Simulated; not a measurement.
**VSi2: valence-band photoemission**

Aim: the valence spectrum of VSi2 from He I to hard X-rays, and which orbitals make each feature.

Calculated with an electronic-structure code; DFT, PBE, plane-wave PAW, default files, scalar-relativistic, in the first sound run; inputs show where later runs differ.

## 1. Set-up

Symmetry: P6_222, No. 180, hexagonal system. Conventional cell: a = 4.535 Å, b = 4.535 Å, c = 6.319 Å, α = 90.00°, β = 90.00°, γ = 120.00°. V has 10 Si at 2.49 to 2.65 Å nearest. Nearest to Si lie 5 Si at 2.46 to 2.65 Å and 5 V at 2.49 to 2.65 Å. Farther neighbours are not listed.

As a file:

```cif
data_structure
_symmetry_space_group_name_H-M 'P 1'
_symmetry_Int_Tables_number 1
_cell_length_a 4.5348
_cell_length_b 4.5348
_cell_length_c 6.3189
_cell_angle_alpha 90.000
_cell_angle_beta 90.000
_cell_angle_gamma 120.000
_cell_volume 112.54
loop_
_atom_site_label
_atom_site_type_symbol
_atom_site_fract_x
_atom_site_fract_y
_atom_site_fract_z
_atom_site_occupancy
V1 V 0.50000 0.00000 0.50000 1
V2 V 0.50000 0.50000 0.83333 1
V3 V 0.00000 0.50000 0.16667 1
Si4 Si 0.32499 0.16249 0.16667 1
Si5 Si 0.83751 0.16249 0.83333 1
Si6 Si 0.16249 0.32499 0.50000 1
Si7 Si 0.67501 0.83751 0.16667 1
Si8 Si 0.16249 0.83751 0.83333 1
Si9 Si 0.83751 0.67501 0.50000 1
```

## 2. The base run

First the ground state, then the DOS by atom and shell, which the cross sections turn into spectra. The DOS is taken on a denser mesh than the density.

File input.yaml:

```yaml
crystal:
  lattice:
    - [4.5347995798, 0.0, 0.0]
    - [-2.2673997899, 3.9272516372, 0.0]
    - [0.0, 0.0, 6.31890063]
  atoms:
    - { symbol: V, position: [0.5, 0.0, 0.5], spin: 2.0 }
    - { symbol: V, position: [0.5, 0.5, 0.8333333333], spin: 2.0 }
    - { symbol: V, position: [0.0, 0.5, 0.1666666667], spin: 2.0 }
    - { symbol: Si, position: [0.32498645, 0.162493225, 0.1666666667] }
    - { symbol: Si, position: [0.837506775, 0.162493225, 0.8333333333] }
    - { symbol: Si, position: [0.162493225, 0.32498645, 0.5] }
    - { symbol: Si, position: [0.67501355, 0.837506775, 0.1666666667] }
    - { symbol: Si, position: [0.162493225, 0.837506775, 0.8333333333] }
    - { symbol: Si, position: [0.837506775, 0.67501355, 0.5] }
magnetization:
  spin_polarized: true
kpoints:
  mp_grid: { grid: [12, 12, 6] }
  band_path:
    path:
      - [[0.0, 0.0, 0.0], [0.5, 0.0, 0.0], [0.333333, 0.333333, 0.0], [0.0, 0.0, 0.0], [0.0, 0.0, 0.5], [0.5, 0.0, 0.5], [0.333333, 0.333333, 0.5], [0.0, 0.0, 0.5]]
      - [[0.5, 0.0, 0.5], [0.5, 0.0, 0.0]]
      - [[0.333333, 0.333333, 0.5], [0.333333, 0.333333, 0.0]]
    npoints: 10
scf:
  occupations: { method: fermi_dirac, width: 0.05 }
  n_extra_bands: 22
hamiltonian:
  xc: pbe
  pseudopotentials: { kind: paw }
output:
  forces: true
  stress: true
  dos:
    projected: true
    de: 0.05
    e_range: [-30, 12]
    nscf_kmesh: { grid: [18, 18, 10] }
  fatbands: true
  write_density: true
  write_potential: true
  elf: true
  volumetric_format: npy
```

Started as:

```
$ dft run input.yaml --threads 2 --pin off --max-ram 4096MiB --backend cpu --events-out ev --progress --plain --runs-dir out
```

Numbers of over 12 decimals in the logs are rounded to 6 here.

Output:

```text
scf.n_extra_bands = 22 over 32 filled bands (N_el = 63.0): the run solves 54 bands
Engine: dft, aarch64-unknown-linux-gnu
Pseudopotentials: kind: paw
Pseudopotential: V, paw, valence charge 13, recommended cutoff 420 eV (normal), V.paw
Pseudopotential: Si, paw, valence charge 4, recommended cutoff 420 eV (normal), Si.paw
Functional definition: PBE
  parameter kappa = 0.804
  parameter beta = 0.066725
  exchange = pbe_x(kappa = kappa, mu = beta*pi^2/3)
  correlation = pbe_c(beta = beta)
Crystal: 9 atoms, lattice volume = 112.535 Å³
Basis set: ecut = 420 eV, 2187 PW (Γ), exchange–correlation on 64×64×90 points (8 copies of the dense FFT grid, shifted against one another)
Bands: 54, of which v1, the nominal top of the filled ones, is band 32 counted from 1 (31 counted from 0)
Symmetry: 12 space group operations
Space group: P6222 (ITA 180), of the structure as read, at distance tolerance 4.8e-5 Å
Magnetic group: BNS 180.167 (UNI 1397), of the structure as read, at distance tolerance 4.8e-5 Å
k-points: 76 of 864 (time reversal used)
Non-local potential: V, projectors of the file, l = 0: 3, l = 1: 2, l = 2: 3, l = 3: 1
Non-local potential: Si, projectors of the file, l = 0: 2, l = 1: 2, l = 2: 2
PAW form: soft (Blöchl's): semilocal exchange-correlation on the pseudo side does not see the compensation charge
PAW one-centre angular grid: V, 590 points (default); XC on 64 Gauss nodes
PAW one-centre angular grid: Si, 110 points (default); XC on 64 Gauss nodes
Initial density: superposition of atomic densities (chi_scale 0.1, normalization cell)
Starting moments: Σ|m| = 6 μB on 3 of 9 sites
Initial wavefunctions: pseudopotential atomic-orbital guess
Functional: x = pbe(κ = 0.804, μ = 0.219515), c = pbe(β = 0.066725)
SCF iter   1: F=—  HF=-12559.070194 eV  |F-HF|=—  |Δ(HF+E_count)|=         —  Δρ=1.09e-1 (↑1.09e-1 ↓5.15e-2)  dr2=5.58e0  dr2_m=6.19e0  M=0.678 μB ∫|m|=0.917 μB  β_m=0.30  ethr=3.10e-3  ⟨swp⟩=5.6  Hψ=32980  notcnv=0  defer=379
Mixer restart at iter 1: flushing history
preconditioner: auto → Kerker (q_TF=auto, 2.477 Å⁻¹)  [metal: Δε(μ)=0.006 eV  Ē_g=9.310 eV  σ=0.050 eV  W_gap=0.03  n_scr=22 (ndim 8)  ℏωp=21.9 eV  f_vac=0.000  D(μ)=4.07/eV (n_scr^D=34)]
spin=Collinear: Kerker preconditioning applied to the charge; magnetization (m = ρ↑ − ρ↓) channel mixes plain (no charge-response kernel on spin).
SCF iter   2: F=—  HF=-12555.665919 eV  |F-HF|=—  |Δ(HF+E_count)|=    3.40e0  Δρ=6.32e-2 (↑6.32e-2 ↓4.67e-2)  dr2=1.06e0  dr2_m=2.90e0  M=0.739 μB ∫|m|=0.967 μB  β_m=0.52  ethr=3.10e-3  ⟨swp⟩=3.0  Hψ=15173  notcnv=0  defer=2203
SCF iter   3: F=—  HF=-12556.094729 eV  |F-HF|=—  |Δ(HF+E_count)|=   4.29e-1  Δρ=2.45e-2 (↑1.12e-2 ↓2.45e-2)  dr2=8.07e-1  dr2_m=2.69e-1  M=0.579 μB ∫|m|=0.739 μB  β_m=0.76  ethr=1.69e-3  ⟨swp⟩=2.0  Hψ=9873  notcnv=0  defer=2209
SCF iter   4: F=—  HF=-12556.424940 eV  |F-HF|=—  |Δ(HF+E_count)|=   3.30e-1  Δρ=4.15e-3 (↑3.78e-3 ↓4.15e-3)  dr2=5.14e-2  dr2_m=9.76e-3  M=0.225 μB ∫|m|=0.288 μB  β_m=0.88  ethr=1.28e-3  ⟨swp⟩=2.5  Hψ=12697  notcnv=0  defer=2197
SCF iter   5: F=—  HF=-12556.426227 eV  |F-HF|=—  |Δ(HF+E_count)|=   1.29e-3  Δρ=4.55e-3 (↑4.55e-3 ↓2.38e-3)  dr2=6.15e-2  dr2_m=1.45e-3  M=0.089 μB ∫|m|=0.112 μB  β_m=0.88  ethr=8.15e-5  ⟨swp⟩=2.2  Hψ=12689  notcnv=0  defer=2165
SCF iter   6: F=—  HF=-12556.441122 eV  |F-HF|=—  |Δ(HF+E_count)|=   1.49e-2  Δρ=1.23e-3 (↑1.23e-3 ↓9.89e-4)  dr2=1.39e-4  dr2_m=1.25e-3  M=0.071 μB ∫|m|=0.090 μB  β_m=0.83  ethr=8.15e-5  ⟨swp⟩=2.8  Hψ=13318  notcnv=0  defer=2165
SCF iter   7: F=—  HF=-12556.440954 eV  |F-HF|=—  |Δ(HF+E_count)|=   1.67e-4  Δρ=8.46e-4 (↑8.46e-4 ↓3.17e-4)  dr2=5.84e-4  dr2_m=3.33e-4  M=0.043 μB ∫|m|=0.054 μB  β_m=0.92  ethr=2.21e-7  ⟨swp⟩=2.0  Hψ=11519  notcnv=0  defer=2165
SCF iter   8: F=—  HF=-12556.441170 eV  |F-HF|=—  |Δ(HF+E_count)|=   2.16e-4  Δρ=2.23e-4 (↑1.14e-4 ↓2.23e-4)  dr2=2.19e-5  dr2_m=2.88e-5  M=0.012 μB ∫|m|=0.015 μB  β_m=0.96  ethr=2.21e-7  ⟨swp⟩=2.0  Hψ=13150  notcnv=0  defer=2165
SCF iter   9: F=—  HF=-12556.441211 eV  |F-HF|=—  |Δ(HF+E_count)|=   4.09e-5  Δρ=4.05e-5 (↑1.34e-5 ↓4.05e-5)  dr2=1.87e-6  dr2_m=6.74e-7  M=0.002 μB ∫|m|=0.002 μB  β_m=0.98  ethr=3.48e-8  ⟨swp⟩=2.0  Hψ=11904  notcnv=0  defer=2165
SCF iter  10: F=—  HF=-12556.441211 eV  |F-HF|=—  |Δ(HF+E_count)|=   3.66e-7  Δρ=4.28e-6 (↑2.14e-6 ↓4.28e-6)  dr2=4.77e-8  dr2_m=1.69e-9  M=0.000 μB ∫|m|=0.000 μB  β_m=0.99  ethr=2.97e-9  ⟨swp⟩=1.8  Hψ=9812  notcnv=0  defer=2165
SCF iter  11: F=—  HF=-12556.441211 eV  |F-HF|=—  |Δ(HF+E_count)|=   5.44e-9  Δρ=1.61e-6 (↑1.42e-6 ↓1.61e-6)  dr2=1.40e-8  dr2_m=1.17e-11  M=-0.000 μB ∫|m|=0.000 μB  β_m=0.98  ethr=7.57e-11  ⟨swp⟩=2.2  Hψ=12412  notcnv=0  defer=2165
SCF iter  12: F=-12556.441211 eV  HF=-12556.441211 eV  |F-HF|=3.29e-9  |Δ(HF+E_count)|=  7.22e-10  Δρ=7.49e-7 (↑7.49e-7 ↓7.45e-7)  dr2=3.63e-9  dr2_m=1.64e-13  M=0.000 μB ∫|m|=0.000 μB  ethr=2.23e-11  ⟨swp⟩=10.6  Hψ=49779  notcnv=0
SCF 1 converged in 12 iterations: F = -12556.441211 eV  dr2 = 3.63e-9
  greatest PAW one-centre occupation: 0.999 electrons in one spin orbital (limit 2), on the V atom at site 1 (counted from 0), in its partial waves of l = 0
WARN: the starting moments were not kept: the SCF closed with an absolute magnetisation of 1.8e-6 μB, where they sum to 6 μB in size (3 sites). That is at most 0.1 of that sum. Measured as dr2_m measures the in/out step, that magnetisation stands 4.9e-13 eV from none, at or under the dr2_threshold of 1.0e-7 eV: it is no larger than a step whose dr2_m would equal this threshold. The system may hold no moment; this SCF [...]
NSCF: frozen V_eff on 93 k-points
NSCF: frozen V_eff on 222 k-points
SCF converged after 12 iterations
Magnetization: 0.0000 μB (31.5000 up, 31.5000 down)
Absolute magnetization: 0.0000 μB (∫|ρ↑−ρ↓|, with the PAW one-centre terms)
Spin contamination: 0.0000 ħ² per cell (⟨S²⟩ above its minimum at these occupations)
Per-site moments (μB) at R_I (Å): [(3.9049150471401595e-7, 1.026635), (3.904915048811011e-7, 1.026635), (3.9049150494501327e-7, 1.026635), (2.744286743597457e-9, 1.015911), (2.744286826680496e-9, 1.015911), (2.7442868554173527e-9, 1.015911), (2.7442869505768548e-9, 1.015911), (2.7442869069998295e-9, 1.015911), (2.7442868687782275e-9, 1.015911)]
Free energy (F): -12556.441211 eV
Harris-Foulkes:  -12556.441211 eV  (|F-HF|=3.29e-9)
Internal energy: -12556.393400 eV  (E = F + TS)
E sigma→0 (E₀):  -12556.417306 eV
Entropy (-TS):   -0.047812 eV (-5.312 meV/atom)
Fermi energy:    14.404976 eV
--- Per-component energies (eV) ---
  E_band       = -336.704390
  E_kinetic    = 1280.766422
  E_local      = -3797.593380  (includes V_loc(G=0)·N_el)
  E_nonlocal   = 14.476525
  E_hartree    = 1786.913034
  E_xc         = -737.026174
  E_vxc        = -796.370920  (∫ρ·V_xc dr)
  E_paw        = -6416.629149  (= ΣΔE_a)
  E_vpaw       = -611.814942  (= ΣTr[D̂ρ^β])
  E_aug_tail   = 0.000858  (compensation charges beyond the density's cutoff)
  E_ewald      = -4687.301536
  E_smearing   = -0.047812  (= −TS)
  E_closure    = 0.000000  (closes the sum)
  Σ components = -12556.441211   (vs F -12556.441211, Δ=0.00e0)
--- Forces (eV/Å), atoms counted from 1 ---
  atom   1  V      0.00000000     0.00000000     0.00000000
  atom   2  V      0.00000000     0.00000000    -0.00000000
  atom   3  V     -0.00000000     0.00000000     0.00000000
  atom   4  Si     0.05120581     0.02956369     0.00000000
  atom   5  Si    -0.05120581     0.02956369    -0.00000000
  atom   6  Si     0.00000000     0.05912738     0.00000000
  atom   7  Si    -0.05120581    -0.02956369     0.00000000
  atom   8  Si     0.05120581    -0.02956369    -0.00000000
  atom   9  Si    -0.00000000    -0.05912738    -0.00000000
  max |Σ_I F_I| component: 1.11e-16 eV/Å
--- Stress (GPa, compression-positive) ---
        3.599085       0.000000       0.000000
        0.000000       3.599085      -0.000000
        0.000000      -0.000000       4.594554
  P = ⅓ Tr σ = 3.9309 GPa (39.309 kbar)
--- Band table (eV; the first three rows and the last of 152) ---
  k-point 0 ↑: bands = [... 28 lower, 12.2527, 12.5641, 12.5641, 12.6721, 14.7766, 16.5514, 16.8901, 16.8901, ... 18 higher]
  k-point 1 ↑: bands = [... 28 lower, 12.4838, 12.6434, 12.6673, 13.0759, 14.9394, 16.6238, 16.8195, 16.9490, ... 18 higher]
  k-point 2 ↑: bands = [... 28 lower, 12.4559, 12.5782, 12.7550, 14.2032, 15.1475, 16.6749, 16.8062, 16.8209, ... 18 higher]
  k-point 75 ↓: bands = [... 28 lower, 13.9433, 13.9433, 14.3097, 14.3097, 14.9486, 15.7436, 16.2626, 16.2626, ... 18 higher]
```

Elapsed: 4.2 min, on 2 threads of Arm Neoverse V2, shared host; peak memory 1.3 GiB; 8.3 min of CPU time.

In the SCF lines HF is the Harris–Foulkes energy and dr2 the Hartree energy of the density residual, in eV; the loop may stop once dr2 is under the threshold and the program's other checks hold. Hψ counts applications of the Hamiltonian.

Numbers from this step:

| Quantity | Value |
| --- | --- |
| free energy | -12556.4412 eV |
| energy at zero smearing | -12556.4173 eV |
| smearing term TS | 0.04781 eV |
| Fermi energy | 14.40 eV |
| symmetry operations | 12 |
| pressure | 3.931 GPa |
| zero of energy | Fermi level |
| share of occupied states in no projected shell | 0.0205 of the occupied states in the window |
| DOS at the Fermi level | 6.443 states/eV/cell |

The electronic bands at the labelled points (eV, zero at the Fermi level; # counts the bands kept):

| point | up #18 | up #19 | up #20 | up #21 | down #18 | down #19 | down #20 | down #21 |
| --- | --- | --- | --- | --- | --- | --- | --- | --- |
| Γ | -1.84 | -1.84 | -1.73 | 0.37 | -1.84 | -1.84 | -1.73 | 0.37 |
| halfway | -1.40 | -1.05 | -1.04 | 0.13 | -1.40 | -1.05 | -1.04 | 0.13 |
| M | -0.59 | -0.13 | 0.04 | 0.43 | -0.59 | -0.13 | 0.04 | 0.43 |
| halfway | -0.86 | -0.03 | 0.12 | 0.36 | -0.86 | -0.03 | 0.12 | 0.36 |
| K | -1.20 | 0.15 | 0.15 | 0.30 | -1.20 | 0.15 | 0.15 | 0.30 |
| halfway | -1.06 | -0.87 | -0.64 | 0.07 | -1.06 | -0.87 | -0.64 | 0.07 |
| Γ | -1.84 | -1.84 | -1.73 | 0.37 | -1.84 | -1.84 | -1.73 | 0.37 |
| halfway | -1.79 | -1.69 | -0.75 | 0.66 | -1.79 | -1.69 | -0.75 | 0.66 |
| A | -1.90 | -1.61 | 0.56 | 0.56 | -1.90 | -1.61 | 0.56 | 0.56 |
| halfway | -1.49 | -1.42 | 0.29 | 0.58 | -1.49 | -1.42 | 0.29 | 0.58 |
| L | -1.29 | -0.47 | -0.06 | 0.85 | -1.29 | -0.47 | -0.06 | 0.85 |
| halfway | -0.40 | -0.30 | -0.14 | 0.72 | -0.40 | -0.30 | -0.14 | 0.72 |
| H | -0.46 | -0.09 | -0.09 | 0.55 | -0.46 | -0.09 | -0.09 | 0.55 |
| halfway | -1.32 | -1.24 | 0.22 | 0.65 | -1.32 | -1.24 | 0.22 | 0.65 |
| A | -1.90 | -1.61 | 0.56 | 0.56 | -1.90 | -1.61 | 0.56 | 0.56 |
| jump to L | -1.29 | -0.47 | -0.06 | 0.85 | -1.29 | -0.47 | -0.06 | 0.85 |
| halfway | -0.64 | -0.54 | -0.02 | 0.62 | -0.64 | -0.54 | -0.02 | 0.62 |
| M | -0.59 | -0.13 | 0.04 | 0.43 | -0.59 | -0.13 | 0.04 | 0.43 |
| jump to H | -0.46 | -0.09 | -0.09 | 0.55 | -0.46 | -0.09 | -0.09 | 0.55 |
| halfway | -0.80 | 0.07 | 0.15 | 0.39 | -0.80 | 0.07 | 0.15 | 0.39 |
| K | -1.20 | 0.15 | 0.15 | 0.30 | -1.20 | 0.15 | 0.15 | 0.30 |

Of the projections kept (V s, V d, Si s, Si p, not projected), the largest for each band there; the rest of the weight can lie on other orbitals:

| point | up #18 | up #19 | up #20 | up #21 | down #18 | down #19 | down #20 | down #21 |
| --- | --- | --- | --- | --- | --- | --- | --- | --- |
| Γ | V d 0.67 | V d 0.67 | Si p 0.67 | V d 0.89 | V d 0.67 | V d 0.67 | Si p 0.67 | V d 0.89 |
| M | V d 0.83 | V d 0.89 | V d 0.69 | V d 0.88 | V d 0.83 | V d 0.89 | V d 0.69 | V d 0.88 |
| K | V d 0.64 | V d 0.81 | V d 0.81 | V d 0.92 | V d 0.64 | V d 0.81 | V d 0.81 | V d 0.92 |
| Γ | V d 0.67 | V d 0.67 | Si p 0.67 | V d 0.89 | V d 0.67 | V d 0.67 | Si p 0.67 | V d 0.89 |
| A | V d 0.62 | V d 0.91 | V d 0.91 | V d 0.91 | V d 0.62 | V d 0.91 | V d 0.91 | V d 0.91 |
| L | V d 0.45 | V d 0.79 | V d 0.81 | V d 0.83 | V d 0.45 | V d 0.79 | V d 0.81 | V d 0.83 |

The DOS has structure finer than the step of the table below, so its rows give means over 1 eV, whole bins alone (the curve runs from -15.1 to 7.47 eV). Peaks (eV: height): total -1.7: 12.7, 1.5: 8.88, 2.1: 10.1, 3.4: 9.47; Si 3p -1.8: 4.59, 4.7: 3.29, 6.7: 3.20, 7.0: 2.94; V 3d -1.7: 7.59, 0.1: 5.62, 1.5: 6.95, 2.1: 6.77; Si 3s -8.8: 1.29, -7.0: 1.33, 2.6: 1.22, 3.4: 1.74; V 4p* 5.8: 1.38, 6.2: 1.36, 6.7: 1.66, 7.3: 1.71.

* holds the states left over by the projection beside any projected weight of its own. DOS against E, zero at the Fermi level; means over each step; values in states/eV/cell:

| E (eV) | total | Si 3p | V 3d | Si 3s | V 4p* | V 4s |
| --- | --- | --- | --- | --- | --- | --- |
| -14 | 0.0362 | 0.00149 | 5.8e-5 | 0.0205 | 3.7e-5 | 0.0140 |
| -13 | 0.673 | 0.115 | 0.00314 | 0.370 | 0.00372 | 0.180 |
| -12 | 1.34 | 0.403 | 0.0205 | 0.736 | 0.0178 | 0.165 |
| -11 | 1.41 | 0.520 | 0.0454 | 0.742 | 0.0233 | 0.0838 |
| -10 | 1.61 | 0.651 | 0.0998 | 0.782 | 0.0255 | 0.0518 |
| -9 | 1.99 | 0.882 | 0.181 | 0.833 | 0.0245 | 0.0685 |
| -8 | 1.67 | 0.721 | 0.180 | 0.694 | 0.0237 | 0.0499 |
| -7 | 2.30 | 0.897 | 0.293 | 0.984 | 0.0410 | 0.0879 |
| -6 | 2.22 | 1.40 | 0.302 | 0.387 | 0.0349 | 0.0927 |
| -5 | 3.11 | 2.02 | 0.531 | 0.399 | 0.0612 | 0.0993 |
| -4 | 2.98 | 1.80 | 0.640 | 0.356 | 0.0693 | 0.110 |
| -3 | 4.40 | 2.23 | 1.39 | 0.520 | 0.156 | 0.111 |
| -2 | 9.02 | 3.61 | 4.64 | 0.343 | 0.339 | 0.0797 |
| -1 | 4.54 | 1.06 | 3.14 | 0.155 | 0.172 | 0.0147 |
| 0 | 3.89 | 0.438 | 3.20 | 0.0681 | 0.166 | 0.0153 |
| 1 | 2.72 | 0.306 | 2.20 | 0.116 | 0.0840 | 0.0163 |
| 2 | 8.28 | 1.48 | 5.64 | 0.735 | 0.302 | 0.117 |
| 3 | 6.52 | 1.57 | 2.85 | 1.02 | 0.623 | 0.458 |
| 4 | 5.70 | 2.05 | 1.65 | 0.839 | 0.716 | 0.447 |
| 5 | 4.80 | 2.05 | 0.964 | 0.481 | 0.965 | 0.340 |
| 6 | 4.14 | 1.93 | 0.586 | 0.253 | 1.07 | 0.308 |

This run's widths, added to any smearing of the DOS itself: Gaussian 0.45 eV, Lorentzian 0.05 eV plus 0.05 an eV of depth. Table of intensity by binding energy, zero at the Fermi level; values in % of the maximum within 13 eV:

| binding energy (eV) | 21.2 eV | 40.8 eV | 60 eV | 1486.7 eV | 9251.7 eV |
| --- | --- | --- | --- | --- | --- |
| -1 | 0.801 | 0.804 | 0.807 | 1.21 | 1.01 |
| 0 | 28.9 | 29.3 | 28.8 | 22.0 | 7.06 |
| 1 | 57.0 | 57.5 | 56.9 | 51.5 | 22.6 |
| 2 | 83.8 | 83.3 | 84.0 | 94.5 | 49.1 |
| 3 | 29.7 | 29.1 | 30.0 | 65.6 | 64.0 |
| 4 | 16.5 | 15.8 | 16.8 | 45.9 | 47.5 |
| 5 | 15.1 | 14.3 | 15.5 | 49.7 | 53.1 |
| 6 | 9.51 | 9.04 | 9.82 | 42.3 | 51.4 |
| 7 | 9.86 | 9.84 | 10.2 | 70.4 | 99.1 |
| 8 | 7.07 | 7.06 | 7.39 | 53.7 | 75.4 |
| 9 | 7.06 | 7.07 | 7.44 | 58.8 | 83.4 |
| 10 | 5.24 | 5.43 | 5.70 | 54.0 | 78.5 |
| 11 | 2.96 | 4.19 | 4.38 | 49.9 | 74.9 |
| 12 | - | 3.40 | 3.52 | 46.7 | 73.4 |
| 13 | - | 1.79 | 1.80 | 27.0 | 45.0 |
| 14 | - | 0.515 | 0.520 | 7.05 | 11.7 |
| 15 | - | 0.220 | 0.226 | 2.45 | 3.87 |

Maxima picked by a test of local sharpness, so broad peaks and shoulders can be missing; peaks within 0.45 eV of a curve's cut are left out. Valence peaks, by row:

| photon energy (eV) | binding energy (eV) | height (% of the maximum within 13 eV) | main shell | its share (%) |
| --- | --- | --- | --- | --- |
| 21.2 | 8.8 | 7.275 | V 3d | 42.45 |
| 21.2 | 7 | 9.88 | V 3d | 49.82 |
| 21.2 | 5 | 15.11 | V 3d | 62.29 |
| 21.2 | 1.75 | 100 | V 3d | 91.47 |
| 40.8 | 8.8 | 7.275 | V 3d | 43.49 |
| 40.8 | 7 | 9.853 | V 3d | 51.1 |
| 40.8 | 1.7 | 100 | V 3d | 93.85 |
| 60 | 8.8 | 7.646 | V 3d | 40.25 |
| 60 | 7 | 10.23 | V 3d | 47.89 |
| 60 | 5 | 15.52 | V 3d | 60.33 |
| 60 | 1.75 | 100 | V 3d | 90.97 |
| 1487 | 11.65 | 49.86 | Si 3s | 86.13 |
| 1487 | 10.45 | 57.1 | Si 3s | 86.94 |
| 1487 | 8.9 | 59.29 | Si 3s | 83.86 |
| 1487 | 7.05 | 70.89 | Si 3s | 82.97 |
| 1487 | 5.1 | 50.11 | Si 3s | 54.55 |
| 1487 | 4.2 | 46.84 | Si 3s | 50.67 |
| 1487 | 1.8 | 100 | V 3d | 51.5 |
| 9252 | 11.7 | 76.93 | Si 3s | 86.7 |
| 9252 | 10.5 | 84.29 | Si 3s | 91.64 |
| 9252 | 8.9 | 83.87 | Si 3s | 92.39 |
| 9252 | 7.1 | 100 | Si 3s | 91.79 |
| 9252 | 5.1 | 53.63 | Si 3s | 79.43 |
| 9252 | 4.25 | 48.3 | Si 3s | 76.59 |
| 9252 | 2.95 | 64.29 | Si 3s | 80.07 |

The intensity has structure finer than the step of the table below, so its rows give means over 1 eV, whole bins alone (the curve runs from -15.1 to 1.38 eV). Peaks (eV: height): V L-alpha -1.7: 99.8; Si K-beta -2.0: 99.9; Si K-beta, E along x -1.9: 103; Si K-beta, E along y -1.9: 103; Si K-beta, E along z -2.2: 100.

Shapes are the site's partial DOS without matrix elements, which overweights lines from ligand s bands. The intensity by emission energy less the core level's binding energy, zero at the Fermi level; means over each step; values in % of the unpolarised maximum:

| emission energy less the core level's binding energy (eV) | V L-alpha | Si K-beta | Si K-beta, E along x | Si K-beta, E along y | Si K-beta, E along z | Si L2,3 |
| --- | --- | --- | --- | --- | --- | --- |
| -14 | 0.187 | 2.40 | 2.32 | 2.32 | 2.55 | 9.86 |
| -13 | 0.318 | 5.82 | 5.62 | 5.62 | 6.22 | 35.5 |
| -12 | 0.648 | 11.7 | 11.2 | 11.2 | 12.9 | 63.9 |
| -11 | 1.22 | 16.7 | 15.3 | 15.3 | 19.5 | 73.0 |
| -10 | 2.19 | 21.1 | 19.9 | 19.9 | 23.5 | 77.3 |
| -9 | 3.40 | 25.2 | 24.4 | 24.4 | 27.0 | 79.0 |
| -8 | 4.19 | 26.3 | 25.9 | 25.9 | 26.9 | 75.1 |
| -7 | 5.78 | 31.3 | 32.9 | 32.9 | 28.1 | 90.4 |
| -6 | 7.05 | 45.1 | 48.4 | 48.4 | 38.6 | 47.0 |
| -5 | 11.0 | 60.4 | 61.4 | 61.4 | 58.4 | 42.3 |
| -4 | 14.5 | 58.9 | 60.3 | 60.3 | 55.9 | 38.6 |
| -3 | 30.2 | 72.2 | 68.4 | 68.4 | 79.7 | 51.7 |
| -2 | 78.8 | 93.4 | 94.7 | 94.7 | 90.8 | 36.5 |
| -1 | 64.0 | 44.1 | 46.2 | 46.2 | 39.8 | 17.6 |
| 0 | 28.6 | 13.7 | 14.6 | 14.6 | 11.3 | 4.79 |

[end of part 1 of 4]

[Logs are printed without paths, hosts, clocks, repeated set-up lines and the standing remarks that a program may print on its own settings, such as how far it seeks lower states.]

[Hosts, paths, dates, database ids (printed as entryN), source tags and the programs' standing remarks are cut or masked in the printed files.]

[Maps of the electrostatic potential energy from the program leave out the sawtooth potential of an applied field or a dipole correction, so their vacuum need not be flat; work functions include it.]

[Peak lists hold at most the 14 tallest peaks of each spectrum; further lines can be left out.]
